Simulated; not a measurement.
# Pb on Cu(110), ontop start, 2x2 cell: work function, bands and core levels, part 4 of 4

What would XPS and UPS show for Pb on Cu(110), ontop start, 2x2 cell? Spin–orbit coupling is left out of the bands throughout.

DFT, PBE, plane-wave PAW, scalar-relativistic; PAW set soft_1.

So far, work function, upper face (eV): step 2 (the clean face) 4.39; step 3 (relaxing the atoms) 4.06; step 4 (bands by layer) 4.04; step 5 (a slab without images along the normal) 4.05.

### 8. Z+1 stand-in on atom 10

System of this step: ZnCu19Pb. The cell holds 21 atoms: 1 Pb, 19 Cu and 1 Zn. Cell: a = 7.260 Å, b = 5.134 Å, c = 22.784 Å, α = 90.0°, β = 90.0°, γ = 90.0°. It derives from Cu. Regions: ad, 1 atom (1 Pb); L1, 4 atoms (4 Cu); L2, 4 atoms (4 Cu); L3, 4 atoms (1 Zn and 3 Cu); rest, 8 atoms (8 Cu). Vacuum lies along c.

The same swap on atom 10.

File input.yaml:

```yaml
crystal:
  lattice:
    - [7.26, 0.0, 0.0]
    - [0.0, 5.1335952314, 0.0]
    - [0.0, 0.0, 22.7835952314]
  atoms:
    - { symbol: Pb, position: [0.2503013251, 0.0, 0.6226731258] }
    - { symbol: Cu, position: [-0.029725415, 0.0, 0.551256128] }
    - { symbol: Cu, position: [0.5299657934, 0.0, 0.5512472266] }
    - { symbol: Cu, position: [0.0004428011, 0.5, 0.5537053609] }
    - { symbol: Cu, position: [0.4996641924, 0.5, 0.5536841504] }
    - { symbol: Cu, position: [0.2500102854, 0.2484258182, 0.5014242898] }
    - { symbol: Cu, position: [0.7500674379, 0.2589020023, 0.4969267061] }
    - { symbol: Cu, position: [0.2500102854, 0.7515741818, 0.5014242898] }
    - { symbol: Cu, position: [0.7500674379, 0.7410979977, 0.4969267061] }
    - { symbol: Zn, position: [0.0, 0.0, 0.441844121] }
    - { symbol: Cu, position: [0.5, 0.0, 0.441844121] }
    - { symbol: Cu, position: [0.0, 0.5, 0.441844121] }
    - { symbol: Cu, position: [0.5, 0.5, 0.441844121] }
    - { symbol: Cu, position: [0.25, 0.25, 0.38551417] }
    - { symbol: Cu, position: [0.75, 0.25, 0.38551417] }
    - { symbol: Cu, position: [0.25, 0.75, 0.38551417] }
    - { symbol: Cu, position: [0.75, 0.75, 0.38551417] }
    - { symbol: Cu, position: [0.0, 0.0, 0.329184219] }
    - { symbol: Cu, position: [0.5, 0.0, 0.329184219] }
    - { symbol: Cu, position: [0.0, 0.5, 0.329184219] }
    - { symbol: Cu, position: [0.5, 0.5, 0.329184219] }
kpoints:
  mp_grid: { grid: [6, 8, 1] }
scf:
  occupations: { method: fermi_dirac, width: 0.05 }
  n_extra_bands: 18
hamiltonian:
  xc: pbe
  pseudopotentials: { kind: paw, paw: { folder: soft_1 } }
output:
  forces: true
  write_potential: true
  volumetric_format: []
efield:
  axis: 3
  dipole_correction: true
```

Run with:

```
dft run input.yaml --threads 8 --pin off --max-ram 40960MiB --backend cuda --events-out ev --progress --plain --runs-dir out
```

Numbers of over 12 decimals in the logs are rounded to 6 here.

The log of the run:

```text
[...]
Crystal: 21 atoms, lattice volume = 849.142 Å³
Basis set: ecut = 420 eV, 16621 PW (Γ), exchange–correlation on 100×72×320 points (8 copies of the dense FFT grid, shifted against one another)
Bands: 212, of which v1, the nominal top of the filled ones, is band 194 counted from 1 (193 counted from 0)
Symmetry: 2 space group operations
[...]
k-points: 20 of 48 (time reversal used)
[...]
SCF iter   1: F=—  HF=-141114.951917 eV  |F-HF|=—  |Δ(HF+E_count)|=         —  Δρ=1.30e-1  dr2=8.92e1  ethr=3.10e-3  p=0.000 e·Å  D=3.55e-6 V/Å  ΔV_dip=-0.00 eV  dr2_dipole=5.17e-1  V_vac-E_F(+/−)=4.38/4.38 eV  ⟨swp⟩=8.0  Hψ=19629  notcnv=0  defer=14
[...]
SCF iter   5: F=—  HF=-141099.737246 eV  |F-HF|=—  |Δ(HF+E_count)|=   1.21e-1  Δρ=3.15e-3  dr2=9.43e-2  ethr=1.86e-4  p=0.013 e·Å  D=2.68e-3 V/Å  ΔV_dip=-0.06 eV  dr2_dipole=1.79e-2  V_vac-E_F(+/−)=4.29/4.35 eV  ⟨swp⟩=2.0  Hψ=8254  notcnv=0  defer=146
[...]
SCF 1 converged in 15 iterations: F = -141099.751846 eV  dr2 = 7.86e-8
[...]
SCF converged after 15 iterations
[...]
```

Run time: 4.6 s. Hardware: 1 × NVIDIA GB200 with 8 threads of Arm Neoverse V2, shared host; peak memory 1.8 GiB; 17 s of CPU time.

Numbers from this step:

- free energy: -141099.7518 eV
- energy at zero smearing: -141099.7177 eV
- smearing term TS: 0.06819 eV
- Fermi energy: 2.059 eV

### 9. Shifts from the Z+1 runs

An atom with a screened core hole acts like the next element, so the difference of two such total energies is the shift between the two sites; positive is more bound. Shifts count from the last listed atom of each element.

```csv
atom,region,replaced by,shell meant,free energy (eV),shift (eV)
Cu2,layer 1,Zn,2p,-141099.843,-0.09
Cu5,layer 1,Zn,2p,-141099.989,-0.24
Cu10,layer 3,Zn,2p,-141099.752,+0.00
```

The stand-in's nearest image is 5.1 Å away. The method gives no absolute levels and the same shift for every shell of an atom.

### 10. Constant-energy maps

System of this step: Cu20Pb. The cell holds 21 atoms: 1 Pb and 20 Cu. Cell: a = 7.260 Å, b = 5.134 Å, c = 22.784 Å, α = 90.0°, β = 90.0°, γ = 90.0°. It derives from Cu. How the cell was made: adsorbate; added: Pb; site: ontop; coverage 0.25 monolayer; cell: 2x2; on one face. Regions: ad, 1 atom (1 Pb); L1, 4 atoms (4 Cu); L2, 4 atoms (4 Cu); L3, 4 atoms (4 Cu); rest, 8 atoms (8 Cu). Vacuum lies along c.

Analysers record intensity over the zone at fixed energy, so the same weights are taken on a square grid of wave vectors.

Edit input.yaml of step 8 so:

```diff
@@ -15,3 +15,3 @@
     - { symbol: Cu, position: [0.7500674379, 0.7410979977, 0.4969267061] }
-    - { symbol: Zn, position: [0.0, 0.0, 0.441844121] }
+    - { symbol: Cu, position: [0.0, 0.0, 0.441844121] }
     - { symbol: Cu, position: [0.5, 0.0, 0.441844121] }
@@ -31,3 +31,3 @@
   occupations: { method: fermi_dirac, width: 0.05 }
-  n_extra_bands: 18
+  n_extra_bands: 20
 hamiltonian:
@@ -39,2 +39,19 @@
   volumetric_format: []
+  eigenstates:
+    kpoints:
+      - [0.2460044, -0.2402622, 0.0]
+      - [0.4652538, -0.2402622, 0.0]
+      - [-0.3154968, -0.2402622, 0.0]
+      - [-0.0962474, -0.2402622, 0.0]
+      - [0.1230022, -0.2402622, 0.0]
+      - [0.3422516, -0.2402622, 0.0]
+      # [... 73 more points ...]
+      - [-0.2192494, 0.0, 0.0]
+      - [0.0, 0.0, 0.0]
+    e_range: [-3.0, 1.5]
+    unfold:
+      supercell_matrix: [[2, 0, 0], [0, 2, 0], [0, 0, 1]]
+      layers:
+        axis: 3
+        edges: [0.153619, 0.387339, 0.441444, 0.510414, 0.588188, 0.798237]
 efield:
```

The log of the run:

```text
[...]
Crystal: 21 atoms, lattice volume = 849.142 Å³
Basis set: ecut = 420 eV, 16621 PW (Γ), exchange–correlation on 100×72×320 points (8 copies of the dense FFT grid, shifted against one another)
Bands: 217, of which v1, the nominal top of the filled ones, is band 197 counted from 1 (196 counted from 0)
Symmetry: 2 space group operations
[...]
k-points: 20 of 48 (time reversal used)
[...]
SCF iter   1: F=—  HF=-144421.399584 eV  |F-HF|=—  |Δ(HF+E_count)|=         —  Δρ=1.31e-1  dr2=9.05e1  ethr=3.10e-3  p=0.000 e·Å  D=3.34e-6 V/Å  ΔV_dip=-0.00 eV  dr2_dipole=3.72e-1  V_vac-E_F(+/−)=4.39/4.39 eV  ⟨swp⟩=7.7  Hψ=18808  notcnv=0  defer=28
[...]
SCF iter   6: F=—  HF=-144405.621808 eV  |F-HF|=—  |Δ(HF+E_count)|=   2.05e-2  Δρ=1.94e-3  dr2=2.06e-2  ethr=1.58e-5  p=0.043 e·Å  D=9.09e-3 V/Å  ΔV_dip=-0.21 eV  dr2_dipole=4.34e-7  V_vac-E_F(+/−)=4.13/4.33 eV  ⟨swp⟩=2.0  Hψ=6612  notcnv=0  defer=174
[...]
SCF 1 converged in 15 iterations: F = -144405.622905 eV  dr2 = 6.64e-8
[...]
SCF converged after 15 iterations
[...]
```

Run time: 15 s. Hardware: 1 × NVIDIA GB200 with 8 threads; peak memory 6.4 GiB.

This step gave:

* free energy: -144405.6229 eV
* energy at zero smearing: -144405.5864 eV
* smearing term TS: 0.07305 eV
* Fermi energy: 2.090 eV

A(k, E = +0.00 eV), top over kx and ky. Zero: Fermi level; centre [0, 0, 0]; axes [1, 0, 0], [0, 1, 0].

Values in eV⁻¹, 12 rows by 16 columns, each cell a mean:
```
0.143 0.074 0.120 0.114 0.111 0.088 0.103 0.182 0.182 0.103 0.088 0.111 0.114 0.120 0.074 0.143
0.167 0.082 0.110 0.111 0.115 0.108 0.121 0.122 0.122 0.121 0.108 0.115 0.111 0.110 0.082 0.167
0.120 0.075 0.143 0.111 0.110 0.096 0.089 0.149 0.149 0.089 0.096 0.110 0.111 0.143 0.075 0.120
0.066 0.107 0.096 0.088 0.087 0.113 0.092 0.062 0.062 0.092 0.113 0.087 0.088 0.096 0.107 0.066
0.108 0.083 0.147 0.226 0.177 0.110 0.091 0.101 0.101 0.091 0.110 0.177 0.226 0.147 0.083 0.108
0.076 0.165 0.265 0.258 0.260 0.221 0.122 0.073 0.073 0.122 0.221 0.260 0.258 0.265 0.165 0.076
0.076 0.165 0.265 0.258 0.260 0.221 0.122 0.073 0.073 0.122 0.221 0.260 0.258 0.265 0.165 0.076
0.108 0.083 0.147 0.226 0.177 0.110 0.091 0.101 0.101 0.091 0.110 0.177 0.226 0.147 0.083 0.108
0.066 0.107 0.096 0.088 0.087 0.113 0.092 0.062 0.062 0.092 0.113 0.087 0.088 0.096 0.107 0.066
0.120 0.075 0.143 0.111 0.110 0.096 0.089 0.149 0.149 0.089 0.096 0.110 0.111 0.143 0.075 0.120
0.167 0.082 0.110 0.111 0.115 0.108 0.121 0.122 0.122 0.121 0.108 0.115 0.111 0.110 0.082 0.167
0.143 0.074 0.120 0.114 0.111 0.088 0.103 0.182 0.182 0.103 0.088 0.111 0.114 0.120 0.074 0.143
```
Columns: kx (Å⁻¹) from -1.52 to 1.52; rows upwards: ky (Å⁻¹) from -1.52 to 1.52.

A(k, E = -0.50 eV), top over kx and ky. Zero: Fermi level; centre [0, 0, 0]; axes [1, 0, 0], [0, 1, 0].

Ten even steps from '0' (0.047 eV⁻¹) to '9' (0.340 eV⁻¹):
```
10001001010010001
00000001210000000
10100101210100101
10001001010010001
23123142324132132
25533552225533552
01344310101344310
10289202020298201
01153001310035110
10289202020298201
01344310101344310
25533552225533552
23123142324132132
10001001010010001
10100101210100101
00000001210000000
10001001010010001
```
Columns: kx (Å⁻¹) from -1.52 to 1.52; rows upwards: ky (Å⁻¹) from -1.52 to 1.52.

Levels are drawn here with a half width of 0.15 eV, so heights of A(k,E) don't compare between steps with other widths.

In the map at +0.00 eV the intensity peaks 0.76 Å⁻¹ from the map's centre (the map runs past the first zone), and 43 % of the points pass 30 % of that peak; the grid step of 0.19 Å⁻¹ is coarse against sharp contours.

### 11. Results

- work function: 4.04 eV (other face 4.30 eV)
- change from the clean face: -0.34 eV
- Cu 3d centre of the filled part above −10 eV, from the plotted curve, layer 1: -2.52 eV
- Cu 3d centre of the filled part above −10 eV, from the plotted curve, layer 3: -2.81 eV
- Cu core shifts among the listed atoms, from the last listed one: -0.24 to +0.00 eV

What this shows: The Fermi level of Pb on Cu(110), ontop start, 2x2 cell lies 4.04 eV (other face 4.30 eV) below the vacuum, a change of -0.34 eV from the clean face. Only the strongest levels a point were stored, too few to count surface states. The group slid 1.8 Å sideways from its starting site. After relaxation Pb1 stands 1.60 Å above the top layer, bonded to 8 Cu atoms at 2.60 to 3.51 Å. The bare lower face differs from the lower face of the clean 1×1 slab by 0.05 eV, a measure of the error from mesh and slab. Core shifts by the Z+1 route: Cu -0.24 to +0.00 eV. Among the sites run, the most bound Cu 2p level is that of Cu10 (layer 3), bonded to 12 Cu; the least bound, 0.24 eV shallower, that of Cu5 (layer 1), bonded to 7 Cu. At 21.2 eV the valence spectrum has its highest listed peaks within 10.8 eV at 1.8 eV (Cu 3d) and 2.7 eV (Cu 3d). At 1486.7 eV the valence spectrum has its highest listed peaks within 13 eV at 1.8 eV (Cu 3d) and 2.7 eV (Cu 3d), and the deeper Pb 5d line at 16.8 eV is higher still (without the spin–orbit splitting that a measurement shows). The shell named is the one with most of the intensity, cross sections included, not always the one with most states there. In the main run, from 1486.7 eV towards hard X-rays the Cu 4s share grows by 8 points, as its cross section falls more slowly with photon energy than those of the shells it gains on. With Coulomb interaction cut along the normal, the work function stays within 0.02 eV. Semilocal functionals put filled localised shells such as Pb 5d too near the top of the filled states. Spin–orbit coupling is left out, which matters for the heavy atoms here. The slab's own atoms span 5.1 Å, so bulk bands appear as a few quantum-well levels, and states of the two faces can mix.

[Logs are printed without paths, hosts, clocks, repeated set-up lines and the standing remarks that a program may print on its own settings, such as how far it seeks lower states.]

[Hosts, paths, dates, database ids (printed as entryN), source tags and the programs' standing remarks are cut or masked in the printed files.]

[Maps of the electrostatic potential energy from the program leave out the sawtooth potential of an applied field or a dipole correction, so their vacuum need not be flat; work functions include it.]
